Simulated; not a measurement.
```
! title: Ir chain started as a zigzag under tension and compression
! method: DFT PBE, plane waves, PAW; relaxation at a fixed period (and 2 further levels or steps)
! program: unnamed code
! settings of one run: stretch 1.3, cutoff 420 eV, 1×1×16 k-mesh, Fermi-Dirac occupations, smearing width 0.05 eV, collinear spin, starting moments 0.2 0.2 μB
! cost: 20 runs, 10 min in all on 4 threads of Arm Neoverse V2, shared host (the runs of this entry)
! notes: The run is spin-polarised, with a total moment of 3.07 μB a cell (absolute 3.07). Values taken over the cell’s volume include its vacuum. Spin-orbit coupling is left out. Spin-orbit coupling is left out, which matters for the bands of heavy atoms. No search over magnetic orders was made; another may lie lower.
! relaxed cell length: 4.006 Å
! conductance at period × 0.88: 1.66 G₀
! conductance at period × 1.0: 2.50 G₀
! conductance at period × 1.13: 2.50 G₀
! conductance at period × 1.3: 3.83 G₀
! absolute moment at period × 0.88: 2.17 μB
! absolute moment at period × 1.0: 0.639 μB
! absolute moment at period × 1.3: 3.32 μB
CELL_PARAMETERS angstrom
9.00000 0.00000 0.00000
0.00000 7.50000 0.00000
0.00000 0.00000 5.20732
ATOMIC_POSITIONS crystal
Ir 0.50004 0.50000 0.00000
Ir 0.49996 0.50000 0.50000
```

[Logs are printed without paths, hosts, clocks, repeated set-up lines and the standing remarks that a program may print on its own settings, such as how far it seeks lower states.]

[Hosts, paths, dates, database ids (printed as entryN), source tags and the programs' standing remarks are cut or masked in the printed files.]
